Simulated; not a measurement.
# A breaking trace: apex to apex contact, between Ir (111) faces with pyramids

Aim: conductance and force as the electrodes are drawn apart.

Calculated with an electronic-structure code; DFT PBE, plane waves, PAW; relaxation of a junction, electrodes held but for their tips, in the first sound run; inputs show where later runs differ.

### Step 1. Set-up

The cell holds 62 atoms: 62 Ir. Cell: a = 8.210 Å, b = 8.210 Å, c = 22.259 Å, α = 90.0°, β = 90.0°, γ = 60.0°. Electrodes: Ir (111) 3x3 face with a four-atom pyramid; the apex atoms were set 2.463 Å apart. Regions: lower lead, 31 atoms (31 Ir); upper lead, 31 atoms (31 Ir). The structure is stacked along c, and the current runs across the ab planes.

### Step 2. Relaxation of the scattering region, displacement 0 Å

The electrodes' tips relax, while 54 atoms stay at the lead's spacing, so that the ends still repeat as a lead.

input.yaml reads:

```yaml
crystal:
  lattice:
    - [8.2095097296, 0.0, 0.0]
    - [4.1047548648, 7.1096439784, 0.0]
    - [0.0, 0.0, 22.2591544189]
  atoms:
    - { symbol: Ir, position: [0.722222222, 0.722222222, 0.0] }
    - { symbol: Ir, position: [0.722222222, 0.055555556, 0.0] }
    - { symbol: Ir, position: [0.722222222, 0.388888889, 0.0] }
    - { symbol: Ir, position: [0.055555556, 0.722222222, 0.0] }
    - { symbol: Ir, position: [0.055555556, 0.055555556, 0.0] }
    - { symbol: Ir, position: [0.055555556, 0.388888889, 0.0] }
    - { symbol: Ir, position: [0.388888889, 0.722222222, 0.0] }
    - { symbol: Ir, position: [0.388888889, 0.055555556, 0.0] }
    - { symbol: Ir, position: [0.388888889, 0.388888889, 0.0] }
    - { symbol: Ir, position: [0.833333333, 0.833333333, 0.100378725] }
    - { symbol: Ir, position: [0.833333333, 0.166666667, 0.100378725] }
    - { symbol: Ir, position: [0.833333333, 0.5, 0.100378725] }
    - { symbol: Ir, position: [0.166666667, 0.833333333, 0.100378725] }
    - { symbol: Ir, position: [0.166666667, 0.166666667, 0.100378725] }
    - { symbol: Ir, position: [0.166666667, 0.5, 0.100378725] }
    - { symbol: Ir, position: [0.5, 0.833333333, 0.100378725] }
    - { symbol: Ir, position: [0.5, 0.166666667, 0.100378725] }
    - { symbol: Ir, position: [0.5, 0.5, 0.100378725] }
    - { symbol: Ir, position: [0.944444444, 0.944444444, 0.20075745] }
    - { symbol: Ir, position: [0.944444444, 0.277777778, 0.20075745] }
    - { symbol: Ir, position: [0.944444444, 0.611111111, 0.20075745] }
    - { symbol: Ir, position: [0.277777778, 0.944444444, 0.20075745] }
    - { symbol: Ir, position: [0.277777778, 0.277777778, 0.20075745] }
    - { symbol: Ir, position: [0.277777778, 0.611111111, 0.20075745] }
    - { symbol: Ir, position: [0.611111111, 0.944444444, 0.20075745] }
    - { symbol: Ir, position: [0.611111111, 0.277777778, 0.20075745] }
    - { symbol: Ir, position: [0.611111111, 0.611111111, 0.20075745] }
    - { symbol: Ir, position: [0.388888889, 0.388888889, 0.301136175] }
    - { symbol: Ir, position: [0.722222222, 0.388888889, 0.301136175] }
    - { symbol: Ir, position: [0.388888889, 0.722222222, 0.301136175] }
    - { symbol: Ir, position: [0.5, 0.5, 0.39448839] }
    - { symbol: Ir, position: [0.5, 0.5, 0.505132885] }
    - { symbol: Ir, position: [0.611111111, 0.611111111, 0.5984851] }
    - { symbol: Ir, position: [0.277777778, 0.611111111, 0.5984851] }
    - { symbol: Ir, position: [0.611111111, 0.277777778, 0.5984851] }
    - { symbol: Ir, position: [0.388888889, 0.388888889, 0.698863825] }
    - { symbol: Ir, position: [0.388888889, 0.722222222, 0.698863825] }
    - { symbol: Ir, position: [0.388888889, 0.055555556, 0.698863825] }
    - { symbol: Ir, position: [0.722222222, 0.388888889, 0.698863825] }
    - { symbol: Ir, position: [0.722222222, 0.722222222, 0.698863825] }
    - { symbol: Ir, position: [0.722222222, 0.055555556, 0.698863825] }
    - { symbol: Ir, position: [0.055555556, 0.388888889, 0.698863825] }
    - { symbol: Ir, position: [0.055555556, 0.722222222, 0.698863825] }
    - { symbol: Ir, position: [0.055555556, 0.055555556, 0.698863825] }
    - { symbol: Ir, position: [0.5, 0.5, 0.79924255] }
    - { symbol: Ir, position: [0.5, 0.833333333, 0.79924255] }
    - { symbol: Ir, position: [0.5, 0.166666667, 0.79924255] }
    - { symbol: Ir, position: [0.833333333, 0.5, 0.79924255] }
    - { symbol: Ir, position: [0.833333333, 0.833333333, 0.79924255] }
    - { symbol: Ir, position: [0.833333333, 0.166666667, 0.79924255] }
    - { symbol: Ir, position: [0.166666667, 0.5, 0.79924255] }
    - { symbol: Ir, position: [0.166666667, 0.833333333, 0.79924255] }
    - { symbol: Ir, position: [0.166666667, 0.166666667, 0.79924255] }
    - { symbol: Ir, position: [0.611111111, 0.611111111, 0.899621275] }
    - { symbol: Ir, position: [0.611111111, 0.944444444, 0.899621275] }
    - { symbol: Ir, position: [0.611111111, 0.277777778, 0.899621275] }
    - { symbol: Ir, position: [0.944444444, 0.611111111, 0.899621275] }
    - { symbol: Ir, position: [0.944444444, 0.944444444, 0.899621275] }
    - { symbol: Ir, position: [0.944444444, 0.277777778, 0.899621275] }
    - { symbol: Ir, position: [0.277777778, 0.611111111, 0.899621275] }
    - { symbol: Ir, position: [0.277777778, 0.944444444, 0.899621275] }
    - { symbol: Ir, position: [0.277777778, 0.277777778, 0.899621275] }
kpoints:
  mp_grid: { grid: [2, 2, 1] }
scf:
  occupations: { method: fermi_dirac, width: 0.1 }
hamiltonian:
  xc: pbe
relax:
  constraints:
    - { sites: [0, 1, 2, 3, 4, 5, 6, 7, 8, 9, 10, 11, 12, 13, 14, 15, 16, 17, 18, 19, 20, 21, 22, 23, 24, 25, 26, 35, 36, 37, 38, 39, 40, 41, 42, 43, 44, 45, 46, 47, 48, 49, 50, 51, 52, 53, 54, 55, 56, 57, 58, 59, 60, 61] }
  f_tol: 0.05
  max_steps: 45
```

Run with:

```bash
$ dft run input.yaml --threads 16 --pin off --max-ram 61440MiB --backend cuda --events-out ev --progress --plain --runs-dir out --max-vram 78GiB
```

Numbers of over 12 decimals in the logs are rounded to 6 here.

The program printed:

```text
Engine: dft, aarch64-unknown-linux-gnu
Pseudopotentials: kind: paw
Pseudopotential: Ir, paw, valence charge 17, recommended cutoff 420 eV (normal), Ir.paw
Functional definition: PBE
  parameter kappa = 0.804
  parameter beta = 0.066725
  exchange = pbe_x(kappa = kappa, mu = beta*pi^2/3)
  correlation = pbe_c(beta = beta)
[...]
Crystal: 62 atoms, lattice volume = 1299.193 Å³
Basis set: ecut = 420 eV, 25401 PW (Γ), exchange–correlation on 120×120×300 points (8 copies of the dense FFT grid, shifted against one another)
Bands: 633, of which v1, the nominal top of the filled ones, is band 527 counted from 1 (526 counted from 0)
Symmetry: 12 space group operations
Space group: P-3m1 (ITA 164), of the structure as read, at distance tolerance 1.1e-4 Å
k-points: 2 of 4
Non-local potential: Ir, projectors of the file, l = 0: 3, l = 1: 2, l = 2: 2, l = 3: 1
PAW form: soft (Blöchl's): semilocal exchange-correlation on the pseudo side does not see the compensation charge
PAW one-centre angular grid: Ir, 590 points (default); XC on 64 Gauss nodes
Initial density: superposition of atomic densities (neutral atoms: chi_scale 0, normalization atom), corrected by the library's trained network
Initial wavefunctions: pseudopotential atomic-orbital guess
[...]
Functional: x = pbe(κ = 0.804, μ = 0.219515), c = pbe(β = 0.066725)
SCF iter   1: F=—  HF=-739961.574971 eV  |F-HF|=—  |Δ(HF+E_count)|=         —  Δρ=1.51e-2  dr2=5.65e1  ethr=1.77e-3  ⟨swp⟩=7.0  Hψ=4418  notcnv=0  defer=50
preconditioner: auto → LDOS  [metal: Δε(μ)=0.008 eV  Ē_g=6.011 eV  σ=0.100 eV  W_gap=0.02  n_scr=396 (ndim 8)  ℏωp=24.3 eV  f_vac=0.240  D(μ)=91.96/eV (n_scr^D=1008)  β→1.0]
SCF iter   2: F=—  HF=-739961.027899 eV  |F-HF|=—  |Δ(HF+E_count)|=   5.47e-1  Δρ=4.73e-3  dr2=3.06e-1  ethr=1.77e-3  ⟨swp⟩=2.0  Hψ=1471  notcnv=0  defer=62
[...]
SCF iter   7: F=-739960.952508 eV  HF=-739960.952531 eV  |F-HF|=2.22e-5  |Δ(HF+E_count)|=   2.75e-5  Δρ=3.05e-5  dr2=3.48e-5  ethr=5.93e-9  ⟨swp⟩=3.0  Hψ=4581  notcnv=0
SCF 1 converged in 7 iterations: F = -739960.952508 eV  dr2 = 3.48e-5
  greatest PAW one-centre occupation: 1.000 electrons in one spin orbital (limit 2), on the Ir atom at site 61 (counted from 0), in its partial waves of l = 0
relax step   1: F+E_penalty+E_count = -739960.95250831 eV  Δ(F+E_penalty+E_count) = +0.000e0 eV  max|allowed force component| = 2.173e0 eV/Å  Δτ_max = 0.0000 Å  (7 SCF iters, dr2 threshold 6.25e-5 eV, accepted)
[...]
iter 1 solved again at ethr=2.67e-3 eV; its pass at ethr=3.10e-3 eV (dr2=2.82e1 eV) is discarded
SCF iter   1: F=—  HF=-739962.818531 eV  |F-HF|=—  |Δ(HF+E_count)|=         —  Δρ=2.13e-2  dr2=2.58e1  ethr=2.67e-3  ⟨swp⟩=1.0  Hψ=4004  notcnv=0  defer=54
preconditioner: auto → LDOS  [metal: Δε(μ)=0.016 eV  Ē_g=6.156 eV  σ=0.100 eV  W_gap=0.04  n_scr=396 (ndim 8)  ℏωp=24.3 eV  f_vac=0.249  D(μ)=78.46/eV (n_scr^D=820)  β→1.0]
SCF iter   2: F=—  HF=-739962.357263 eV  |F-HF|=—  |Δ(HF+E_count)|=   4.61e-1  Δρ=9.30e-3  dr2=1.99e0  ethr=2.45e-3  ⟨swp⟩=2.0  Hψ=1882  notcnv=0  defer=54
[...]
SCF iter   8: F=-739961.935115 eV  HF=-739961.935119 eV  |F-HF|=3.82e-6  |Δ(HF+E_count)|=   1.01e-5  Δρ=1.91e-5  dr2=7.57e-6  ethr=9.49e-9  ⟨swp⟩=2.5  Hψ=4151  notcnv=0
SCF 2 converged in 8 iterations: F = -739961.935115 eV  dr2 = 7.57e-6
  greatest PAW one-centre occupation: 1.000 electrons in one spin orbital (limit 2), on the Ir atom at site 38 (counted from 0), in its partial waves of l = 0
relax step   2: F+E_penalty+E_count = -739961.93511499 eV  Δ(F+E_penalty+E_count) = -9.826e-1 eV  max|allowed force component| = 1.714e0 eV/Å  Δτ_max = 0.1957 Å  (8 SCF iters, dr2 threshold 1.00e-4 eV, accepted)
[...]
SCF iter   1: F=—  HF=-739962.277276 eV  |F-HF|=—  |Δ(HF+E_count)|=         —  Δρ=6.87e-3  dr2=2.32e0  ethr=1.56e-3  ⟨swp⟩=3.5  Hψ=2223  notcnv=0  defer=63
[...]
SCF iter   6: F=-739962.202625 eV  HF=-739962.202644 eV  |F-HF|=1.86e-5  |Δ(HF+E_count)|=   1.34e-5  Δρ=3.21e-5  dr2=2.88e-5  ethr=9.49e-9  ⟨swp⟩=3.0  Hψ=4611  notcnv=0
SCF 3 converged in 6 iterations: F = -739962.202625 eV  dr2 = 2.88e-5
relax step   3: F+E_penalty+E_count = -739962.20262529 eV  Δ(F+E_penalty+E_count) = -2.675e-1 eV  max|allowed force component| = 3.554e-1 eV/Å  Δτ_max = 0.0479 Å  (6 SCF iters, dr2 threshold 1.00e-4 eV, accepted)
[...]
relax step   4: F+E_penalty+E_count = -739962.21276623 eV  Δ(F+E_penalty+E_count) = -1.014e-2 eV  max|allowed force component| = 1.585e-1 eV/Å  Δτ_max = 0.0182 Å  (6 SCF iters, dr2 threshold 7.89e-6 eV, accepted)
[...]
SCF 5 converged in 7 iterations: F = -739962.214557 eV  dr2 = 9.71e-8
relax step   5: F+E_penalty+E_count = -739962.21455700 eV  Δ(F+E_penalty+E_count) = -1.791e-3 eV  max|allowed force component| = 1.116e-2 eV/Å  Δτ_max = 0.0110 Å  (7 SCF iters, accepted)
SCF converged after 7 iterations
[...]
F+E_penalty+E_count = -739962.21455700 eV   max|allowed force component| = 1.116e-2 eV/Å
  atoms:
    - { symbol: Ir, position: [0.722222, 0.722222, 0.0] }
    - { symbol: Ir, position: [0.722222222, 0.055556, 0.0] }
    - { symbol: Ir, position: [0.722222, 0.388889, 0.0] }
    - { symbol: Ir, position: [0.055556, 0.722222, 0.0] }
    - { symbol: Ir, position: [0.055556, 0.055556, 0.0] }
    - { symbol: Ir, position: [0.055556, 0.388889, 0.0] }
    - { symbol: Ir, position: [0.388889, 0.722222, 0.0] }
    - { symbol: Ir, position: [0.388889, 0.055556, 0.0] }
    - { symbol: Ir, position: [0.388889, 0.388889, 0.0] }
    - { symbol: Ir, position: [0.833333, 0.833333, 0.100378725] }
    - { symbol: Ir, position: [0.833333, 0.166667, 0.100378725] }
    - { symbol: Ir, position: [0.833333, 0.500000, 0.100378725] }
    - { symbol: Ir, position: [0.166667, 0.833333, 0.100378725] }
    - { symbol: Ir, position: [0.166667, 0.166667, 0.100378725] }
    - { symbol: Ir, position: [0.166666667, 0.500000, 0.100378725] }
    - { symbol: Ir, position: [0.5, 0.833333, 0.100378725] }
    - { symbol: Ir, position: [0.500000, 0.166667, 0.100378725] }
    - { symbol: Ir, position: [0.500000, 0.500000, 0.100378725] }
    - { symbol: Ir, position: [0.944444, 0.944444, 0.20075745] }
    - { symbol: Ir, position: [0.944444, 0.277778, 0.20075745] }
    - { symbol: Ir, position: [0.944444, 0.611111, 0.20075745] }
    - { symbol: Ir, position: [0.277778, 0.944444, 0.20075745] }
    - { symbol: Ir, position: [0.277778, 0.277778, 0.20075745] }
    - { symbol: Ir, position: [0.277778, 0.611111111, 0.20075745] }
    - { symbol: Ir, position: [0.611111, 0.944444, 0.20075745] }
    - { symbol: Ir, position: [0.611111111, 0.277778, 0.20075745] }
    - { symbol: Ir, position: [0.611111111, 0.611111111, 0.20075745] }
    - { symbol: Ir, position: [0.396573, 0.396573, 0.296133] }
    - { symbol: Ir, position: [0.706853, 0.396573, 0.296133] }
    - { symbol: Ir, position: [0.396573, 0.706853, 0.296133] }
    - { symbol: Ir, position: [0.500000, 0.500000, 0.391363] }
    - { symbol: Ir, position: [0.500000, 0.500000, 0.508258] }
    - { symbol: Ir, position: [0.603427, 0.603427, 0.603488] }
    - { symbol: Ir, position: [0.293147, 0.603427, 0.603488] }
    - { symbol: Ir, position: [0.603427, 0.293147, 0.603488] }
    - { symbol: Ir, position: [0.388889, 0.388889, 0.698863825] }
    - { symbol: Ir, position: [0.388889, 0.722222, 0.698863825] }
    - { symbol: Ir, position: [0.388889, 0.055556, 0.698863825] }
    - { symbol: Ir, position: [0.722222, 0.388889, 0.698863825] }
    - { symbol: Ir, position: [0.722222, 0.722222, 0.698863825] }
[...]
- { symbol: Ir, position: [0.166666667, 0.500000, 0.79924255] }
    - { symbol: Ir, position: [0.166667, 0.833333, 0.79924255] }
    - { symbol: Ir, position: [0.166667, 0.166667, 0.79924255] }
    - { symbol: Ir, position: [0.611111111, 0.611111111, 0.899621275] }
    - { symbol: Ir, position: [0.611111, 0.944444, 0.899621275] }
    - { symbol: Ir, position: [0.611111111, 0.277778, 0.899621275] }
    - { symbol: Ir, position: [0.944444, 0.611111, 0.899621275] }
    - { symbol: Ir, position: [0.944444, 0.944444, 0.899621275] }
    - { symbol: Ir, position: [0.944444, 0.277778, 0.899621275] }
    - { symbol: Ir, position: [0.277778, 0.611111111, 0.899621275] }
    - { symbol: Ir, position: [0.277778, 0.944444, 0.899621275] }
    - { symbol: Ir, position: [0.277778, 0.277778, 0.899621275] }
```

Run time: 6.2 s. Hardware: 1 × NVIDIA GB200 with 16 threads of Arm Neoverse V2, shared host; peak memory 1.5 GiB.

Step by step:

```
step  energy less that of the first step (eV)  largest force component (eV/Å)
   1                                   0.0000                          2.1730
   2                                  -0.9826                          1.7138
   3                                  -1.2501                          0.3554
   4                                  -1.2603                          0.1585
   5                                  -1.2620                          0.0112
```

Forces are held to the 12 operations that the run works with; a distortion that breaks them can't arise in this run.

The atoms that moved most (Å):

```
atom      dx      dy      dz  length
Ir35   0.000   0.109   0.111   0.156
Ir33  -0.095  -0.055   0.111   0.156
Ir34   0.095  -0.055   0.111   0.156
Ir28   0.095   0.055  -0.111   0.156
Ir29  -0.095   0.055  -0.111   0.156
Ir30   0.000  -0.109  -0.111   0.156
Ir32   0.000   0.000   0.070   0.070
Ir31   0.000   0.000  -0.070   0.070
```

Numbers from this step:

```yaml
energy_at_zero_smearing: -739960.8564 eV
```

The largest force component on a free atom ends at 0.011 eV/Å, under the limit of 0.05. The apex atoms end 2.60 Å apart.

(Continued in part 2 of 7.)

[Logs are printed without paths, hosts, clocks, repeated set-up lines and the standing remarks that a program may print on its own settings, such as how far it seeks lower states.]

[Hosts, paths, dates, database ids (printed as entryN), source tags and the programs' standing remarks are cut or masked in the printed files.]
